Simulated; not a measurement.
## Band gap of Ti2CO2/Ti2CO2 (MXene bilayer) from density functionals to GW

What gap does each level of theory give for Ti2CO2/Ti2CO2 (MXene bilayer), and in what time?

Program: an electronic-structure code. Level of theory: density functionals, hybrids and G0W0, plane waves, PAW. Results are calculated unless marked as measured.

This is a report of a sequence of runs, with most program output left out.

In doubt: masses and optical values from hybrid runs of this build are listed as unsure (step 6), which bears on the screening that GW takes from such a start.

## 1. Starting point

The cell holds 10 atoms: 2 C, 4 Ti and 4 O. Its edges and angles: a = 2.983 Å, b = 2.983 Å, c = 46.400 Å, α = 90.0°, β = 90.0°, γ = 120.0°. Regions: layer 1 (Ti2CO2), 5 atoms (1 C, 2 Ti and 2 O); layer 2 (Ti2CO2), 5 atoms (1 C, 2 Ti and 2 O). Vacuum lies along c.

The structure was relaxed with PBEsol-D3(BJ). At the settings of the band run the largest force is still 0.09 eV/Å. The runs that relaxed it are not among those shown. The Coulomb interaction is cut off across the vacuum.

The logs state that the PAW files were generated under PBE.

## 2. PBEsol on the 9×9×1 mesh

Levels along a band path and on the mesh show where this functional puts the band edges.

This step: DFT, PBEsol, plane waves, PAW; PAW set soft_1.

input.yaml

```yaml
crystal:
  lattice:
    - [2.9826688811, 0.0, 0.0]
    - [-1.4913344405, 2.5830670221, 0.0]
    - [0.0, 0.0, 46.4]
  atoms:
    - { symbol: C, position: [0.0, 0.0, 0.4225925787] }
    - { symbol: Ti, position: [0.3333333333, 0.6666666667, 0.4504337059] }
    - { symbol: Ti, position: [0.6666666667, 0.3333333333, 0.394745721] }
    - { symbol: O, position: [0.6666666667, 0.3333333333, 0.469926986] }
    - { symbol: O, position: [0.3333333333, 0.6666666667, 0.375140669] }
    - { symbol: C, position: [0.3333333333, 0.6666666667, 0.5774074213] }
    - { symbol: Ti, position: [0.6666666667, 0.3333333333, 0.605254279] }
    - { symbol: Ti, position: [0.0, 0.0, 0.5495662941] }
    - { symbol: O, position: [0.0, 0.0, 0.624859331] }
    - { symbol: O, position: [0.6666666667, 0.3333333333, 0.530073014] }
  periodic: [true, true, false]
kpoints:
  mp_grid: { grid: [9, 9, 1] }
  band_path:
    path:
      - [0, 0, 0]
      - [0.5, 0, 0]
      - [0.3333333333333, 0.3333333333333, 0]
      - [0, 0, 0]
    npoints: 10
hamiltonian:
  xc: pbesol
  pseudopotentials: { kind: paw, paw: { folder: soft_1 }, xc_functional: pbe }
scf:
  occupations: { method: fermi_dirac, width: 0.02 }
  n_extra_bands: 7
output:
  eigenvalues: true
  forces: true
  stress: true
  write_density: true
  write_potential: true
  elf: true
  volumetric_format: npy
```

On the command line:

```
$ dft run input.yaml --threads 4 --pin off --max-ram 17510MiB --backend cpu --events-out ev --progress --plain --runs-dir out
```

It took 11 s on 4 threads of Arm Neoverse V1, shared host; peak memory 0.87 GiB; 43 s of CPU time.

This step gave:

```yaml
filled_bands: 40
gap: 0.2095 eV
valence_top_at: Γ
conduction_bottom_at: M
least_direct_gap: 0.6304 eV
cell_height: 46.4 Å
thickness_between_outer_atoms: 11.59 Å
ionisation_potential_top_face: 5.817 eV
electron_affinity_top_face: 5.607 eV
```

Over mesh and path the gap is 0.209 eV, from k = Γ to k = (0.500, 0.000, 0.000). The least direct gap found is 0.630 eV, at k = Γ. The program's warnings for this run: xc potential rough in thin density.

## 3. PBEsol+SOC on the 9×9×1 mesh

This run has two-component orbitals with spin-orbit coupling.

This step: DFT, PBEsol with spin-orbit coupling, plane waves, PAW; PAW set soft_1.

input.yaml, as its differences from that of step 2:

```diff
@@ -20,14 +20,13 @@
   band_path:
-    path:
-      - [0, 0, 0]
-      - [0.5, 0, 0]
-      - [0.3333333333333, 0.3333333333333, 0]
-      - [0, 0, 0]
-    npoints: 10
+    path: [[0.0, 0.0, 0.0], [0.5, 0.0, 0.0], [0.3333333333, 0.3333333333, 0.0]]
+    npoints: 1
 hamiltonian:
   xc: pbesol
-  pseudopotentials: { kind: paw, paw: { folder: soft_1 }, xc_functional: pbe }
+  pseudopotentials: { kind: paw_fr, paw: { folder: soft_1 }, xc_functional: pbe }
 scf:
   occupations: { method: fermi_dirac, width: 0.02 }
-  n_extra_bands: 7
+  n_extra_bands: 14
+magnetization:
+  noncollinear: true
+  spin_orbit: true
 output:
```

Wall time 78 s (4 threads); peak memory 2.5 GiB.

This step gave:

```yaml
gap: 0.2007 eV
valence_top_at: Γ
conduction_bottom_at: M
least_direct_gap: 0.6206 eV
cell_height: 46.4 Å
thickness_between_outer_atoms: 11.59 Å
ionisation_potential_top_face: 5.808 eV
electron_affinity_top_face: 5.607 eV
```

Over mesh and listed points the gap is 0.201 eV, from k = Γ to k = (0.500, 0.000, 0.000). The least direct gap found is 0.621 eV, at k = Γ. PBEsol+SOC against PBEsol: 0.201 − 0.209 = −0.008 eV, with the same mesh, set of files (read in its fully relativistic form for the spin-orbit run) and cutoff, and both edges at the same k points. The spin-orbit run sees mesh and listed points alone, so its gap is an upper bound: the coupling can move an edge off these points, and the change over the zone, its sign included where it is small, is not known. The program's warnings for this run: xc potential rough in thin density.

## 4. HSE06 on the 6×6×1 mesh

HSE06 mixes in a quarter of exact exchange at short range.

This step: DFT, HSE06, plane waves, PAW; PAW set soft_1.

input.yaml, as its differences from that of step 3:

```diff
@@ -18,3 +18,3 @@
 kpoints:
-  mp_grid: { grid: [9, 9, 1] }
+  mp_grid: { grid: [6, 6, 1] }
   band_path:
@@ -23,17 +23,8 @@
 hamiltonian:
-  xc: pbesol
-  pseudopotentials: { kind: paw_fr, paw: { folder: soft_1 }, xc_functional: pbe }
+  xc: hse06
+  pseudopotentials: { kind: paw, paw: { folder: soft_1 } }
 scf:
-  occupations: { method: fermi_dirac, width: 0.02 }
-  n_extra_bands: 14
-magnetization:
-  noncollinear: true
-  spin_orbit: true
+  occupations: { method: fixed }
+  n_extra_bands: 7
 output:
   eigenvalues: true
-  forces: true
-  stress: true
-  write_density: true
-  write_potential: true
-  elf: true
-  volumetric_format: npy
```

Run time: 2.5 min. Hardware: 4 threads; peak memory 5.5 GiB.

Numbers from this step:

* gap: 0.9822 eV
* valence top at: Γ
* conduction bottom at: M
* least direct gap: 1.514 eV
* ionisation potential (top face): 6.330 eV
* electron affinity (top face): 5.348 eV
* exact-exchange fraction: 0.25

Over mesh and listed points the gap is 0.982 eV, from k = Γ to k = (0.500, 0.000, 0.000). The least direct gap found is 1.514 eV, at k = Γ. HSE06 against PBEsol: 0.982 − 0.209 = +0.773 eV. The runs also differ in mesh (9×9×1 and 6×6×1) and occupations, so how much of this comes from the functional alone is not known. The program's warnings for this run: metallic iterate.

## 5. G0W0@PBEsol, 6×6×1 mesh, 331 empty bands, screening to 55 eV, PAW set soft_1 files

G0W0 replaces the xc potential by a self-energy built once from the orbitals of the start. Levels are corrected in the window of bands that the input names, at points of the mesh.

This step: G0W0 on PBEsol, plane waves, PAW; PAW set soft_1.

input.yaml, as its differences from that of step 4:

```diff
@@ -19,12 +19,13 @@
   mp_grid: { grid: [6, 6, 1] }
-  band_path:
-    path: [[0.0, 0.0, 0.0], [0.5, 0.0, 0.0], [0.3333333333, 0.3333333333, 0.0]]
-    npoints: 1
 hamiltonian:
-  xc: hse06
-  pseudopotentials: { kind: paw, paw: { folder: soft_1 } }
+  xc: pbesol
+  pseudopotentials: { kind: paw, paw: { folder: soft_1 }, xc_functional: pbe }
 scf:
   occupations: { method: fixed }
-  n_extra_bands: 7
-output:
-  eigenvalues: true
+  convergence: { dr2_threshold: 1.0e-10 }
+gw:
+  n_empty_bands: 331
+  ecut_chi: 55.0
+  qp_bands: [v3, c3]
+  qp_kpoints: band_edges
+  screening: { model: contour_deformation }
```

It took 2.8 min on 4 threads; peak memory 2.4 GiB; 11 min of CPU time.

Numbers from this step:

```
bands summed                                    : 371
plane waves in the screening matrix             : 315
G0W0 gap over the corrected points              : 0.9837 eV
k of the valence top                            : 0, 0, 0
k of the conduction bottom                      : 0, -0.5, 0
starting gap on the mesh                        : 0.1960 eV
Z at the valence top                            : 0.6607
Z at the conduction bottom                      : 0.6440
least direct G0W0 gap over the corrected points : 1.543 eV
```

Over 5 of 7 irreducible mesh points the G0W0 gap is 0.984 eV, from k = Γ to k = (0.000, -0.500, 0.000). The PBEsol gap of this run on the mesh is 0.196 eV. Other states bound it: the two that bound the G0W0 gap lie 0.266 eV apart in PBEsol, so state for state the correction is 0.984 − 0.266 = +0.718 eV, while gap against gap it is 0.984 − 0.196 = +0.788 eV. The program marks 15 of the 30 corrected levels as in doubt (energies apart, Σc rises), among them the conduction bottom.

## 6. G0W0@HSE06, 6×6×1 mesh, 153 empty bands, screening to 33 eV, PAW set soft_1 files

This step: G0W0 on HSE06, plane waves, PAW; PAW set soft_1.

input.yaml, as its differences from that of step 5:

```diff
@@ -20,10 +20,9 @@
 hamiltonian:
-  xc: pbesol
-  pseudopotentials: { kind: paw, paw: { folder: soft_1 }, xc_functional: pbe }
+  xc: hse06
+  pseudopotentials: { kind: paw, paw: { folder: soft_1 } }
 scf:
   occupations: { method: fixed }
-  convergence: { dr2_threshold: 1.0e-10 }
 gw:
-  n_empty_bands: 331
-  ecut_chi: 55.0
+  n_empty_bands: 153
+  ecut_chi: 33
   qp_bands: [v3, c3]
```

Run time: 5.9 min. Hardware: 4 threads; peak memory 8.8 GiB; 22 min of CPU time.

Numbers from this step:

* bands summed: 193
* plane waves in the screening matrix: 193
* G0W0 gap over the corrected points: 1.066 eV
* k of the valence top: 0, 0, 0
* k of the conduction bottom: 0, -0.5, 0
* starting gap on the mesh: 0.9824 eV
* Z at the valence top: 0.7535
* Z at the conduction bottom: 0.7394
* least direct G0W0 gap over the corrected points: 1.819 eV

Over 5 of 7 irreducible mesh points the G0W0 gap is 1.066 eV, from k = Γ to k = (0.000, -0.500, 0.000). The HSE06 gap of this run on the mesh is 0.982 eV. The two states that bound the G0W0 gap lie that far apart at the start, so the correction of the gap is 1.066 − 0.982 = +0.084 eV. G0W0@HSE06 against G0W0@PBEsol with 371 bands: 1.066 − 0.984 = +0.082 eV. The runs also differ in empty bands (331 and 153) and screening cutoff (eV) (55.0 and 33), so how much of this comes from the start alone is not known. The program doubts an edge level of G0W0@PBEsol with 371 bands (6×6×1, soft_1 PAW). The program's warnings for this run: metallic iterate. The program marks 2 of the 30 corrected levels as in doubt (Σc rises, energies apart), neither edge state among them.

## 7. All levels together

Each gap is the least one over the points named; times are wall times on shared hosts, not benchmarks. A G0W0 time includes the run's own self-consistent start. Runs with listed points see these and the mesh alone, so an edge that moves elsewhere is missed. Rows marked * are further runs, not shown as steps, whose inputs differ from the G0W0 step on the same start in the columns given; solver thresholds can differ too. Rows marked ? have an edge level that the program doubts. Symmetry makes (0.500, 0.000, 0.000) and (0.000, -0.500, 0.000) one point.

| level | mesh | files, cutoff | bands summed, screening | points | gap (eV) | valence top | conduction bottom | least direct gap (eV) | time |
| --- | --- | --- | --- | --- | --- | --- | --- | --- | --- |
| PBEsol | 9×9×1 | soft_1 PAW, 420 eV | - | mesh and path | 0.209 | Γ | (0.500, 0.000, 0.000) | 0.630 | 11 s |
| PBEsol+SOC | 9×9×1 | soft_1 PAW, 420 eV | - | mesh and listed points | 0.201 | Γ | (0.500, 0.000, 0.000) | 0.621 | 78 s |
| HSE06 | 6×6×1 | soft_1 PAW, 420 eV | - | mesh and listed points | 0.982 | Γ | (0.500, 0.000, 0.000) | 1.514 | 2.5 min |
| G0W0@PBEsol*? | 6×6×1 | soft_1 PAW, 420 eV | 173, 30 eV | 5 of 7 irreducible mesh points | 0.943 | Γ | (0.000, -0.500, 0.000) | 1.700 | 60 s |
| G0W0@PBEsol? | 6×6×1 | soft_1 PAW, 420 eV | 371, 55 eV | 5 of 7 irreducible mesh points | 0.984 | Γ | (0.000, -0.500, 0.000) | 1.543 | 2.8 min |
| G0W0@HSE06 | 6×6×1 | soft_1 PAW, 420 eV | 193, 33 eV | 5 of 7 irreducible mesh points | 1.066 | Γ | (0.000, -0.500, 0.000) | 1.819 | 5.9 min |

## 8. What came out

```yaml
pbesol_over_mesh_and_path: 0.209 eV
pbesol_soc_over_mesh_and_listed_points: 0.201 eV
hse06_over_mesh_and_listed_points: 0.982 eV
g0w0_pbesol_371_bands_6x6x1_over_5_of_7_irreducible_mesh_points: 0.984 eV
g0w0_hse06_over_5_of_7_irreducible_mesh_points: 1.066 eV
known_limits: finite bands, screening cutoff and k mesh; no spin-orbit coupling in G0W0; screening cutoff under 40 eV in some runs
```

In words: The rows run from 0.201 eV (PBEsol+SOC) to 1.066 eV (G0W0@HSE06). They differ in mesh, bands and screening cutoff of G0W0 and the points over which the gap was sought as well as in level, so only pairs that share these are like for like. PBEsol+SOC against PBEsol: 0.201 − 0.209 = −0.008 eV, with the same mesh, set of files (read in its fully relativistic form for the spin-orbit run) and cutoff, and both edges at the same k points. The spin-orbit run sees mesh and listed points alone, so its gap is an upper bound: the coupling can move an edge off these points, and the change over the zone, its sign included where it is small, is not known. G0W0@PBEsol (371 bands, 6×6×1) moves the gap of its own start on the mesh by 0.984 − 0.196 = +0.788 eV, with other states at the edges (they lie 0.266 eV apart at the start). Both edges that PBEsol shows over mesh and path lie at k points where levels were corrected. Levels at other points were not corrected, so a lower G0W0 gap elsewhere in the zone is not ruled out. G0W0@HSE06 moves the gap of its own start on the mesh by 1.066 − 0.982 = +0.084 eV, between the same two levels. Both edges that HSE06 shows over mesh and listed points lie at k points where levels were corrected. Levels at other points were not corrected, so a lower G0W0 gap elsewhere in the zone is not ruled out. What spin-orbit coupling does to the G0W0 levels was not computed, so no sum with the G0W0 gap is formed. For G0W0@PBEsol: from 173 bands and 30 eV to 371 bands and 55 eV the gap moves by 0.984 − 0.943 = +0.041 eV; bands and screening cutoff rise together, so their parts are not told apart. Two runs can't test a law of convergence, so the limit is not known. The other G0W0 rows are shown at one basis each (193 bands), so their distance from the limit is not known here. For G0W0@PBEsol (371 bands, 6×6×1): the program marks 15 of the 30 corrected levels as in doubt (energies apart, Σc rises), among them the conduction bottom. For G0W0@HSE06: the program's warnings for this run: metallic iterate. The program marks 2 of the 30 corrected levels as in doubt (Σc rises, energies apart), neither edge state among them. The G0W0 runs are scalar-relativistic. No pair of G0W0 runs that differ in the mesh alone is shown (6×6×1 is a supercell whose nearest images lie 18 Å apart), so the error from the mesh is not known here. G0W0 is shown with one set of atomic data (soft_1 PAW), so the error from the files is not known here. A screening cutoff under 40 eV is crude: G0W0@HSE06 with 193 bands at 33 eV and G0W0@PBEsol with 173 bands at 30 eV.

[Paths, hosts, dates, memory and timing lines, banners, echoed tables and standing remarks are left out of the program output.]

[Logs are printed without paths, hosts, clocks, repeated set-up lines and the standing remarks that a program may print on its own settings, such as how far it seeks lower states.]

[Runs of the session that timed out or met a known fault of the program may be left out.]

[Cells called generated may have been cut or substituted from an entry of the Crystallography Open Database or the Materials Project.]

[Hosts, paths, dates, database ids (printed as entryN), source tags and the programs' standing remarks are cut or masked in the printed files.]
